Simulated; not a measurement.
# V_N-Be_Ga (−1) in a 54-atom cell of GaN (F-43m)

Aim: the structure, spin and electronic states of V_N-Be_Ga in GaN (F-43m) with charge −1. The model is a cell of 54 host atoms with 1 site emptied and Be put on another atom's site.

Calculated with an electronic-structure code; plane-wave PAW DFT, r2SCAN; relaxation of all atoms of a supercell at fixed charge in a uniform background; PAW set soft_1.

## 1. The starting structure

The cell holds 53 atoms: 26 Ga, 26 N and 1 Be. Its edges and angles: a = 9.542 Å, b = 9.542 Å, c = 9.542 Å, α = 60.0°, β = 60.0°, γ = 60.0°. It derives from GaN (space group F-43m). Nearest the centre at fractional (0.375, 0.542, 0.375): Be32 at 0.97 Å, N33 at 2.45 Å, N16 at 2.45 Å, N31 at 2.45 Å, Ga44 at 2.45 Å, Ga28 at 2.45 Å, Ga27 at 2.45 Å, Ga34 at 3.33 Å. The cell carries charge −1.

Coordinates:

```xyz
53
Lattice="0.0000 6.7473 6.7473 6.7473 0.0000 6.7473 6.7473 6.7473 0.0000" Properties=species:S:1:pos:R:3 pbc="T T T"
Ga    0.0000    0.0000    0.0000
N     1.1245    1.1245    1.1245
Ga    2.2491    2.2491    0.0000
N     3.3736    3.3736    1.1245
Ga    4.4982    4.4982    0.0000
N     5.6227    5.6227    1.1245
Ga    2.2491    0.0000    2.2491
N     3.3736    1.1245    3.3736
Ga    4.4982    2.2491    2.2491
N     5.6227    3.3736    3.3736
Ga    6.7473    4.4982    2.2491
N     7.8718    5.6227    3.3736
Ga    4.4982    0.0000    4.4982
N     5.6227    1.1245    5.6227
Ga    6.7473    2.2491    4.4982
N     7.8718    3.3736    5.6227
Ga    8.9964    4.4982    4.4982
N    10.1209    5.6227    5.6227
Ga    0.0000    2.2491    2.2491
N     1.1245    3.3736    3.3736
Ga    2.2491    4.4982    2.2491
N     3.3736    5.6227    3.3736
Ga    4.4982    6.7473    2.2491
N     5.6227    7.8718    3.3736
Ga    2.2491    2.2491    4.4982
N     3.3736    3.3736    5.6227
Ga    4.4982    4.4982    4.4982
Ga    6.7473    6.7473    4.4982
N     7.8718    7.8718    5.6227
Ga    4.4982    2.2491    6.7473
N     5.6227    3.3736    7.8718
Be    6.7473    4.4982    6.7473
N     7.8718    5.6227    7.8718
Ga    8.9964    6.7473    6.7473
N    10.1209    7.8718    7.8718
Ga    0.0000    4.4982    4.4982
N     1.1245    5.6227    5.6227
Ga    2.2491    6.7473    4.4982
N     3.3736    7.8718    5.6227
Ga    4.4982    8.9964    4.4982
N     5.6227   10.1209    5.6227
Ga    2.2491    4.4982    6.7473
N     3.3736    5.6227    7.8718
Ga    4.4982    6.7473    6.7473
N     5.6227    7.8718    7.8718
Ga    6.7473    8.9964    6.7473
N     7.8718   10.1209    7.8718
Ga    4.4982    4.4982    8.9964
N     5.6227    5.6227   10.1209
Ga    6.7473    6.7473    8.9964
N     7.8718    7.8718   10.1209
Ga    8.9964    8.9964    8.9964
N    10.1209   10.1209   10.1209
```

Known beforehand: the electronic dielectric constant, 6.00, and the static one, 10.56, computed on the host (DFPT, PBEsol, on the r2SCAN cell), and a cell off the functional's own equilibrium shifts the ionic part.

The cell's shortest repeat is 9.5 Å.

Spin is on, and the cell's moment is fixed at 1 μB.

## 2. Geometry, r2SCAN

Random displacements of about 0.05 Å break the site symmetry at the start, so that the relaxation can reach a distorted minimum if there is one. Forces are taken on a 2×2×2 shifted mesh. The cell holds 1 electron more than the neutral one, with a uniform background that keeps it neutral on the whole. The electron count is odd, so at least one spin is unpaired; this run locks the moment at 1 μB.

qm1_M1.relax/input.yaml reads:

```yaml
crystal:
  lattice:
    - [0.0, 2.24909694, 2.24909694]
    - [2.24909694, 0.0, 2.24909694]
    - [2.24909694, 2.24909694, 0.0]
  atoms:
    - { symbol: Ga, position: [0.0, 0.0, 0.0] }
    - { symbol: "N", position: [0.25, 0.25, 0.25] }
  supercell: [3, 3, 3]
  defects: [{ vacancy: 27 }, { substitution: { at: 32, symbol: Be } }]
total_charge: -1
basis:
  ecutwfc: 500
  xc_grid: 2
hamiltonian:
  xc: r2scan
  pseudopotentials: { kind: paw, paw: { folder: soft_1 } }
kpoints:
  mp_grid: { grid: [2, 2, 2], shift: [0.5, 0.5, 0.5] }
magnetization:
  spin_polarized: true
  initial_magnetization: 1
  spin_locking: { lock_magnetization: hard }
scf:
  occupations: { method: fixed }
  max_iter: 100
output:
  forces: true
  charged_corrections:
    epsilon: 6.0
    static_epsilon: 10.56
    defect_position: [0.375, 0.541667, 0.375]
relax:
  f_tol: 0.02
  max_steps: 60
  random_displacement: { amplitude: 0.05, seed: 8907 }
checkpoint:
  write: "../qm1_M1.relax.run"
  compress: false
  write_wavefunctions: false
  write_every: 100000
```

Run with:

```console
> dft run input.yaml --threads 8 --pin off --max-ram 18841MiB --backend cpu --events-out ev --progress --plain --runs-dir out
```

Numbers of over 12 decimals in the logs are rounded to 6 here.

The log of the run:

```text
[... repeated set-up lines and file paths are left out, and long positions are rounded to six places ...]
Warning: This run holds its total moment fixed (magnetization.spin_locking.lock_magnetization: hard) and mixes its density by anderson or broyden (scf.mixing.algorithm, typed or taken by auto). [...]
Engine: dft, aarch64-unknown-linux-gnu
Pseudopotentials: kind: paw
Pseudopotential: Ga, paw, valence charge 13, recommended cutoff 500 eV (meta_gga), soft_1/Ga.paw
Pseudopotential: N, paw, valence charge 5, recommended cutoff 500 eV (meta_gga), soft_1/N.paw
Pseudopotential: Be, paw, valence charge 2, recommended cutoff 500 eV (meta_gga), soft_1/Be.paw
Functional definition: r2SCAN
  parameter k0 = 0.174
  parameter k1 = 0.065
  parameter a1 = 4.9479
  exchange = r2scan_x(k0 = k0, k1 = k1, a1 = a1)
  correlation = r2scan_c
Crystal: 53 atoms, lattice volume = 614.353 Å³
Basis set: ecut = 500 eV, 15593 PW (Γ), exchange–correlation on 144×144×144 points (8 copies of the dense FFT grid, shifted against one another)
Bands: 289, of which v1, the nominal top of the filled ones, is band 236 counted from 1 (235 counted from 0)
Symmetry: 1 space group operations
k-points: 4 of 8 (time reversal used)
Non-local potential: Ga, projectors of the file, l = 0: 2, l = 1: 2, l = 2: 3, l = 3: 1
Non-local potential: N, projectors of the file, l = 0: 2, l = 1: 2, l = 2: 1
Non-local potential: Be, projectors of the file, l = 0: 2, l = 1: 2, l = 2: 1
PAW form: soft (Blöchl's): semilocal exchange-correlation on the pseudo side does not see the compensation charge
PAW frozen core: Ga, regenerated for the run's functional (the file was generated under x = pbe(κ = 0.804, μ = 0.219515), c = pbe(β = 0.066725))
PAW frozen core: N, regenerated for the run's functional (the file was generated under x = pbe(κ = 0.804, μ = 0.219515), c = pbe(β = 0.066725))
PAW frozen core: Be, regenerated for the run's functional (the file was generated under x = pbe(κ = 0.804, μ = 0.219515), c = pbe(β = 0.066725))
PAW one-centre angular grid: Ga, 590 points (default); XC on 160 Gauss nodes
PAW one-centre angular grid: N, 302 points (default); XC on 160 Gauss nodes
PAW one-centre angular grid: Be, 302 points (default); XC on 224 Gauss nodes
Initial density: superposition of atomic densities (chi_scale 0.1, normalization cell, long waves kept (reshape's long-wave potential 0.17 eV rms))
Starting moments: Σ|m| = 1 μB on 53 of 53 sites
Initial wavefunctions: pseudopotential atomic-orbital guess
Functional: x = r2scan, c = r2scan; τ floored in thin density (d = 2e-4 eV/Å³)
SCF iter   1: F=—  HF=-108674.033894 eV  |F-HF|=—  |Δ(HF+E_count)|=         —  Δρ=5.45e-2 (↑5.22e-2 ↓5.45e-2)  dr2=6.00e1  dr2_τ=1.85e0  dr2_m=3.36e-2  M=1.000 μB ∫|m|=1.029 μB  β_m=1.20  ethr=3.10e-3  ⟨swp⟩=4.2  Hψ=6134  notcnv=0  defer=405
preconditioner: auto → Resta (q_TF=auto, 2.610 Å⁻¹)  ε∞=4.4  [insulator: Δε(μ)=0.165 eV  Ē_g=17.565 eV  n_scr=168 (ndim 8)  ℏωp=32.5 eV  f_vac=0.000  ε∞_Penn≈4.4]
spin=Collinear: Resta preconditioning applied to the charge; magnetization (m = ρ↑ − ρ↓) channel mixes plain (no charge-response kernel on spin).
SCF iter   2: F=—  HF=-108665.026492 eV  |F-HF|=—  |Δ(HF+E_count)|=    9.01e0  Δρ=3.41e-2 (↑3.41e-2 ↓3.37e-2)  dr2=2.10e1  dr2_τ=9.18e-2  dr2_m=1.60e-3  M=1.000 μB ∫|m|=1.078 μB  β_m=1.20  ethr=3.10e-3  ⟨swp⟩=2.0  Hψ=4068  notcnv=0  defer=394  κ⁻¹=1.0e0(r=1)
SCF iter   3: F=—  HF=-108663.839003 eV  |F-HF|=—  |Δ(HF+E_count)|=    1.19e0  Δρ=1.66e-2 (↑1.61e-2 ↓1.66e-2)  dr2=3.66e0  dr2_τ=2.09e-2  dr2_m=1.23e-3  M=1.000 μB ∫|m|=1.112 μB  β_m=1.20  ethr=3.10e-3  ⟨swp⟩=2.0  Hψ=3817  notcnv=0  defer=398  κ⁻¹=7.8e-2(r=2)
SCF iter   4: F=—  HF=-108663.958105 eV  |F-HF|=—  |Δ(HF+E_count)|=   1.19e-1  Δρ=9.19e-3 (↑9.19e-3 ↓9.00e-3)  dr2=1.15e0  dr2_τ=1.06e-2  dr2_m=3.29e-4  M=1.000 μB ∫|m|=1.108 μB  β_m=1.20  ethr=7.76e-4  ⟨swp⟩=2.0  Hψ=2542  notcnv=0  defer=410  κ⁻¹=1.1e-2(r=3)
SCF iter   5: F=—  HF=-108663.926223 eV  |F-HF|=—  |Δ(HF+E_count)|=   3.19e-2  Δρ=2.16e-3 (↑2.16e-3 ↓1.81e-3)  dr2=5.18e-2  dr2_τ=3.49e-4  dr2_m=4.66e-4  M=1.000 μB ∫|m|=1.095 μB  β_m=1.20  ethr=2.43e-4  ⟨swp⟩=2.9  Hψ=2790  notcnv=0  defer=411  κ⁻¹=2.6e-4(r=4)
SCF iter   6: F=—  HF=-108663.952743 eV  |F-HF|=—  |Δ(HF+E_count)|=   2.65e-2  Δρ=1.56e-3 (↑1.29e-3 ↓1.56e-3)  dr2=2.37e-2  dr2_τ=1.40e-4  dr2_m=2.15e-4  M=1.000 μB ∫|m|=1.099 μB  β_m=1.20  ethr=1.10e-5  ⟨swp⟩=2.1  Hψ=2709  notcnv=0  defer=412  κ⁻¹=2.5e-4(r=5)
SCF iter   7: F=—  HF=-108663.971619 eV  |F-HF|=—  |Δ(HF+E_count)|=   1.89e-2  Δρ=3.47e-4 (↑3.47e-4 ↓3.45e-4)  dr2=1.93e-3  dr2_τ=8.43e-6  dr2_m=2.94e-5  M=1.000 μB ∫|m|=1.098 μB  β_m=1.20  ethr=5.04e-6  ⟨swp⟩=2.8  Hψ=3837  notcnv=0  defer=412  κ⁻¹=1.2e-5(r=6)
SCF iter   8: F=—  HF=-108663.971658 eV  |F-HF|=—  |Δ(HF+E_count)|=   3.81e-5  Δρ=1.63e-4 (↑1.63e-4 ↓1.53e-4)  dr2=4.78e-4  dr2_τ=2.93e-6  dr2_m=7.87e-6  M=1.000 μB ∫|m|=1.096 μB  β_m=1.20  ethr=4.10e-7  ⟨swp⟩=2.8  Hψ=4192  notcnv=0  defer=412  κ⁻¹=5.3e-6(r=7)
SCF iter   9: F=—  HF=-108663.971822 eV  |F-HF|=—  |Δ(HF+E_count)|=   1.65e-4  Δρ=7.63e-5 (↑7.63e-5 ↓7.48e-5)  dr2=1.14e-4  dr2_τ=8.11e-7  dr2_m=2.28e-6  M=1.000 μB ∫|m|=1.096 μB  β_m=1.20  ethr=1.02e-7  ⟨swp⟩=2.5  Hψ=4096  notcnv=0  defer=412  κ⁻¹=3.1e-6(r=8)
SCF iter  10: F=—  HF=-108663.971929 eV  |F-HF|=—  |Δ(HF+E_count)|=   1.07e-4  Δρ=3.99e-5 (↑3.99e-5 ↓3.74e-5)  dr2=2.48e-5  dr2_τ=1.69e-7  dr2_m=2.97e-7  M=1.000 μB ∫|m|=1.096 μB  β_m=1.20  ethr=2.42e-8  ⟨swp⟩=2.9  Hψ=3803  notcnv=0  defer=412  κ⁻¹=8.2e-7(r=8)
SCF iter  11: F=—  HF=-108663.971961 eV  |F-HF|=—  |Δ(HF+E_count)|=   3.21e-5  Δρ=2.53e-5 (↑2.23e-5 ↓2.53e-5)  dr2=7.12e-6  dr2_τ=6.15e-8  dr2_m=9.47e-8  M=1.000 μB ∫|m|=1.096 μB  β_m=1.20  ethr=2.12e-9  ⟨swp⟩=3.8  Hψ=6118  notcnv=0  κ⁻¹=2.1e-6(r=8)
SCF iter  12: F=—  HF=-108663.971977 eV  |F-HF|=—  |Δ(HF+E_count)|=   1.56e-5  Δρ=1.27e-5 (↑1.27e-5 ↓1.17e-5)  dr2=1.72e-6  dr2_τ=1.35e-8  dr2_m=6.16e-8  M=1.000 μB ∫|m|=1.096 μB  β_m=1.20  ethr=1.51e-9  ⟨swp⟩=3.0  Hψ=6112  notcnv=0  κ⁻¹=5.4e-7(r=8)
SCF iter  13: F=-108663.971979 eV  HF=-108663.971979 eV  |F-HF|=7.23e-7  |Δ(HF+E_count)|=   1.90e-6  Δρ=8.50e-6 (↑8.50e-6 ↓7.70e-6)  dr2=9.81e-7  dr2_τ=5.27e-9  dr2_m=8.57e-9  M=1.000 μB ∫|m|=1.096 μB  ethr=3.65e-10  ⟨swp⟩=3.0  Hψ=4843  notcnv=0
SCF 1 converged in 13 iterations: F = -108663.971979 eV  dr2 = 9.81e-7
  greatest PAW one-centre occupation: 0.994 electrons in one spin orbital (limit 2), on the Ga atom at site 14 (counted from 0), in its partial waves of l = 2
[...]
SCF iter   4: F=—  HF=-108666.397396 eV  |F-HF|=—  |Δ(HF+E_count)|=   1.50e-5  Δρ=3.80e-5 (↑2.83e-5 ↓3.80e-5)  dr2=2.21e-5  dr2_τ=1.01e-7  dr2_m=6.03e-7  M=1.000 μB ∫|m|=1.125 μB  β_m=1.20  ethr=3.54e-8  ⟨swp⟩=2.0  Hψ=3664  notcnv=0  defer=383  κ⁻¹=9.8e-3(r=3)
SCF iter   5: F=—  HF=-108666.397371 eV  |F-HF|=—  |Δ(HF+E_count)|=   2.53e-5  Δρ=1.50e-5 (↑1.50e-5 ↓1.41e-5)  dr2=4.55e-6  dr2_τ=1.61e-8  dr2_m=8.83e-8  M=1.000 μB ∫|m|=1.125 μB  β_m=1.20  ethr=4.69e-9  ⟨swp⟩=2.8  Hψ=3456  notcnv=0  defer=382  κ⁻¹=3.3e-3(r=4)
SCF iter   6: F=—  HF=-108666.397372 eV  |F-HF|=—  |Δ(HF+E_count)|=   1.48e-6  Δρ=8.87e-6 (↑8.87e-6 ↓8.54e-6)  dr2=1.61e-6  dr2_τ=5.55e-9  dr2_m=3.19e-8  M=1.000 μB ∫|m|=1.125 μB  β_m=1.20  ethr=9.65e-10  ⟨swp⟩=2.0  Hψ=3215  notcnv=0  defer=382  κ⁻¹=7.0e-4(r=5)
SCF iter   7: F=—  HF=-108666.397373 eV  |F-HF|=—  |Δ(HF+E_count)|=   6.09e-7  Δρ=4.39e-6 (↑4.39e-6 ↓3.17e-6)  dr2=2.70e-7  dr2_τ=1.35e-9  dr2_m=8.34e-9  M=1.000 μB ∫|m|=1.125 μB  β_m=1.20  ethr=3.41e-10  ⟨swp⟩=2.0  Hψ=3660  notcnv=0  defer=382  κ⁻¹=1.5e-4(r=6)
SCF iter   8: F=—  HF=-108666.397373 eV  |F-HF|=—  |Δ(HF+E_count)|=   5.30e-8  Δρ=1.68e-6 (↑1.68e-6 ↓1.60e-6)  dr2=4.71e-8  dr2_τ=2.45e-10  dr2_m=5.32e-10  M=1.000 μB ∫|m|=1.125 μB  β_m=1.20  ethr=2.12e-11  ⟨swp⟩=4.0  Hψ=6278  notcnv=0  κ⁻¹=4.2e-5(r=7)
SCF iter   9: F=-108666.397373 eV  HF=-108666.397373 eV  |F-HF|=2.78e-8  |Δ(HF+E_count)|=   5.19e-8  Δρ=8.43e-7 (↑8.43e-7 ↓8.32e-7)  dr2=1.23e-8  dr2_τ=5.73e-11  dr2_m=7.41e-11  M=1.000 μB ∫|m|=1.125 μB  ethr=9.99e-12  ⟨swp⟩=3.0  Hψ=5410  notcnv=0
SCF 13 converged in 9 iterations: F = -108666.397373 eV  dr2 = 1.23e-8
relax step  13: F+E_penalty+E_count = -108666.39737313 eV  Δ(F+E_penalty+E_count) = -3.486e-4 eV  max|allowed force component| = 1.119e-2 eV/Å  Δτ_max = 0.0069 Å  (9 SCF iters, accepted)
NSCF: frozen V_eff on 4 k-points
the band table was solved once a step of the walk had ended and its energy, with any forces and stress, was formed, with the checks that follow a solve (8948 applications of the Hamiltonian). They found nothing against the state; [...]
iter 1 solved again at ethr=2.62e-12 eV; its pass at ethr=3.10e-3 eV (dr2=1.23e-8 eV) is discarded
SCF iter   1: F=—  HF=-108666.397373 eV  |F-HF|=—  |Δ(HF+E_count)|=         —  Δρ=8.43e-7 (↑8.43e-7 ↓8.32e-7)  dr2=1.23e-8  dr2_τ=5.73e-11  dr2_m=7.42e-11  M=1.000 μB ∫|m|=1.125 μB  β_m=1.20  ethr=2.62e-12  ⟨swp⟩=2.2  Hψ=8312  notcnv=0
SCF iter   2: F=-108666.397373 eV  HF=-108666.397373 eV  |F-HF|=1.56e-8  |Δ(HF+E_count)|=   1.51e-8  Δρ=6.24e-7 (↑6.24e-7 ↓6.15e-7)  dr2=7.48e-9  dr2_τ=3.01e-11  dr2_m=3.42e-12  M=1.000 μB ∫|m|=1.125 μB  ethr=2.62e-12  ⟨swp⟩=3.0  Hψ=4242  notcnv=0
SCF 14 converged in 2 iterations: F = -108666.397373 eV  dr2 = 7.48e-9
NSCF: frozen V_eff on 4 k-points
the band table was solved once a step of the walk had ended and its energy, with any forces and stress, was formed, with the checks that follow a solve (6932 applications of the Hamiltonian). They found nothing against the state; [...]
SCF converged after 2 iterations
Stability not checked: this state was not tested for a lower state beside it, because the mixer in use, unlike msr1, does not test its closes by its own steps (another_mixer; see scf.mixing.algorithm and scf.lower_state_search)
Magnetization: 1.0000 μB (236.0000 up, 235.0000 down)
Absolute magnetization: 1.0998 μB (∫|ρ↑−ρ↓|, with the PAW one-centre terms)
Spin contamination: 0.0063 ħ² per cell (⟨S²⟩ above its minimum at these occupations)
Per-site moments (μB) at R_I (Å): [(0.000428714, 0.802429), (0.00254025, 0.803643), (0.00072857, 0.800953), [... 50 left out ...]
Free energy (F): -108666.397373 eV
Harris-Foulkes:  -108666.397373 eV  (|F-HF|=1.56e-8)
Internal energy: -108666.397373 eV  (E = F + TS)
E sigma→0 (E₀):  -108666.397373 eV
Fermi energy:    11.823534 (↑ 11.823534, ↓ 9.147117) eV
--- Per-component energies (eV) ---
  E_band       = -552.071395
  E_kinetic    = 6274.307621
  E_local      = -38093.419235  (includes V_loc(G=0)·N_el)
  E_nonlocal   = -1381.367619
  E_hartree    = 23928.070663
  E_xc         = -3037.662019
  E_vxc        = -3672.261101  (∫ρ·V_xc dr)
  E_paw        = -55725.885096  (= ΣΔE_a)
  E_vpaw       = -11736.229560  (= ΣTr[D̂ρ^β])
  E_aug_tail   = 0.000521  (compensation charges beyond the density's cutoff)
  E_vtau       = 200.756426  (kinetic-family band-sum trace: ∫τ·v_τ [+ j·A + Jᵃ·Aᵃ] dr)
  E_ewald      = -40612.681799
  E_core_change = -17.760411  (= ΣΔE_core)
  E_smearing   = -0.000000  (= −TS)
  E_closure    = -0.000000  (closes the sum)
  E_deformation_potential = -17.641276  (in the stress; not in F)
  Σ components = -108666.397373   (vs F -108666.397373, Δ=0.00e0)
--- Forces (eV/Å), atoms counted from 1 ---
  atom   1  Ga     0.00016090    -0.00000210    -0.00057093
  atom   2  N     -0.00021752     0.00049312    -0.00023282
  [... 13 atoms left out ...]
  atom  16  N      0.00031995    -0.00052762     0.00007630
  [... 10 atoms left out ...]
  atom  27  Ga    -0.00519771    -0.00646612     0.00190935
  atom  28  Ga    -0.00323190     0.00894927     0.00941966
  [... 2 atoms left out ...]
  atom  31  N     -0.00128061    -0.00162661     0.00095274
  atom  32  Be     0.00170885     0.00202581     0.00007485
  atom  33  N     -0.00083927    -0.00224466    -0.00149660
  atom  34  Ga    -0.00031560     0.00037830    -0.00064593
  [... 9 atoms left out ...]
  atom  44  Ga     0.01109564     0.00162087    -0.01010301
  [... 3 atoms left out ...]
  atom  48  Ga     0.00065848    -0.00018930     0.00058866
  [... 1 atom left out ...]
  atom  50  Ga    -0.00045197     0.00004939     0.00072468
  [... 3 atoms left out ...]
  max |Σ_I F_I| component: 3.23e-3 eV/Å
--- Charged-cell corrections in eV (Makov–Payne, q = -1.000 e, ε = 10.560) ---
  F (periodic)     = -108666.397373  (uncorrected; the corrections below are reported, never added to it)
  E_corr1          = +0.231646  (monopole, q²α_M/2εL)
  F Makov-Payne    = -108666.165727  (F + E_corr1; no measured alignment; for a localised charge, not one spread in a band: unchecked)
  no potential alignment in this run, which stands beside a crystal: run the host's input off dft write-host-input, and read the two finished runs by dft place-levels (neither reads a slab, a wire or a sheet, whose cell leaves a vacuum)
--- Band table (eV; the first three rows and the last of 8) ---
  k-point 0 ↑: bands = ["-7.5551", "-7.0978", "-6.9392", "-6.9278", [... 281 left out ...] "18.5331", "18.6761", "18.8962", "19.0676"]
  k-point 1 ↑: bands = ["-7.3877", "-7.2106", "-7.0852", "-6.9822", [... 281 left out ...] "18.3911", "18.5660", "18.6026", "18.7534"]
  [... further k-points left out ...]
--- Relaxed structure (13 steps of the walk, 12 accepted, 0 SCFs on fresh bases) ---
  F+E_penalty+E_count = -108666.39737313 eV   max|allowed force component| = 1.119e-2 eV/Å
  atoms:
    - { symbol: Ga, position: [-0.000397, -0.000367, 0.001882] }
    - { symbol: N, position: [0.081085, 0.084383, 0.085699] }
    [... 13 atoms left out ...]
    - { symbol: N, position: [0.098712, 0.747704, 0.411697] }
    [... 10 atoms left out ...]
    - { symbol: Ga, position: [0.353640, 0.330467, 0.333233] }
    - { symbol: Ga, position: [0.342459, 0.333008, 0.658479] }
    [... 2 atoms left out ...]
    - { symbol: N, position: [0.408834, 0.745924, 0.102696] }
    - { symbol: Be, position: [0.314616, 0.718507, 0.318485] }
    - { symbol: N, position: [0.408556, 0.746845, 0.411948] }
    - { symbol: Ga, position: [0.333233, 0.665743, 0.663589] }
    [... 9 atoms left out ...]
    - { symbol: Ga, position: [0.640003, 0.331011, 0.342230] }
    [... 3 atoms left out ...]
    - { symbol: Ga, position: [0.660703, 0.665372, 0.007178] }
    [... 1 atom left out ...]
    - { symbol: Ga, position: [0.660184, 0.664167, 0.334922] }
    [... 3 atoms left out ...]
```

Wall time 24 min (8 threads of Arm Neoverse N1, shared host); peak memory 8.4 GiB.

Relaxation path:

```tsv
step	energy less that of the first step (eV)	largest force component (eV/Å)
1	0.0000	1.7152
2	-1.6487	1.0354
3	-2.3350	0.3576
4	-2.3721	0.0692
5	-2.3752	0.0718
6	-2.3812	0.1703
7	-2.3992	0.1836
8	-2.2144	0.8227
9	-2.4211	0.0894
10	-2.4243	0.0475
11	-2.4250	0.0188
12	-2.4250	0.0188
13	-2.4254	0.0112
```

Relaxation step 8 was tried and not accepted.

The atoms that moved most (Å, from the sites as typed, ahead of the random displacement, the mean shift of all atoms taken out):

```tsv
atom	dx	dy	dz	length
Be32	0.244	-0.235	0.231	0.410
Ga44	0.039	-0.129	-0.188	0.231
Ga27	-0.025	0.128	0.125	0.180
N31	0.098	0.069	-0.073	0.140
N33	-0.058	-0.095	-0.069	0.131
N16	-0.054	0.062	0.096	0.126
Ga28	-0.063	-0.002	0.067	0.092
N10	-0.034	0.055	0.056	0.085
```

The largest force component ends at 0.0112 eV/Å, within the tolerance of 0.02 eV/Å. The energy fell by 2.43 eV, counted from the randomly displaced start.

Neighbours of the ideal centre at the end:

```tsv
atom	distance (Å)
Be32	1.378
Ga44	2.299
N31	2.320
N33	2.343
N16	2.350
Ga27	2.357
Ga28	2.402
Ga15	3.255
Ga50	3.257
N10	3.258
Ga48	3.264
N45	3.264
Ga30	3.272
Ga17	3.280
Ga34	3.292
N43	3.305
```

## 3. Outcome

* charge: −1
* total moment: 1.00 μB, locked in the input
* energy gained in the first finished relaxation of this state as set up: 2.43 eV, from the randomly displaced start
* largest displacement from the ideal sites: 0.41 Å
* atoms nearest to the centre: Be 1.38, Ga 2.30, N 2.32, N 2.34, N 2.35, Ga 2.36, Ga 2.40 Å

At charge −1 the cell relaxes by 2.43 eV from its start (a figure that depends in part on that start) in its first finished relaxation; after the last one (r2SCAN) atoms stand up to 0.41 Å from the ideal sites. The energy fell by 2.425 eV from the randomly displaced start; against the sites as typed, Be32 ends farthest off, by 0.41 Å, once the mean shift is taken out. The character of the states at the filling edge was not obtained, because no run with that analysis finished for this charge. What this leaves open: r2SCAN makes the gap too small and tends to spread out bound carriers.

[Logs are printed without paths, hosts, clocks, repeated set-up lines and the standing remarks that a program may print on its own settings, such as how far it seeks lower states.]

[Hosts, paths, dates, database ids (printed as entryN), source tags and the programs' standing remarks are cut or masked in the printed files.]

[A defect's name tells the site on which it was built; relaxed atoms can leave that site.]

[For some hosts the program warned that the k-mesh of the response run may be too coarse for force constants and the static dielectric constant; such warnings are not shown here.]
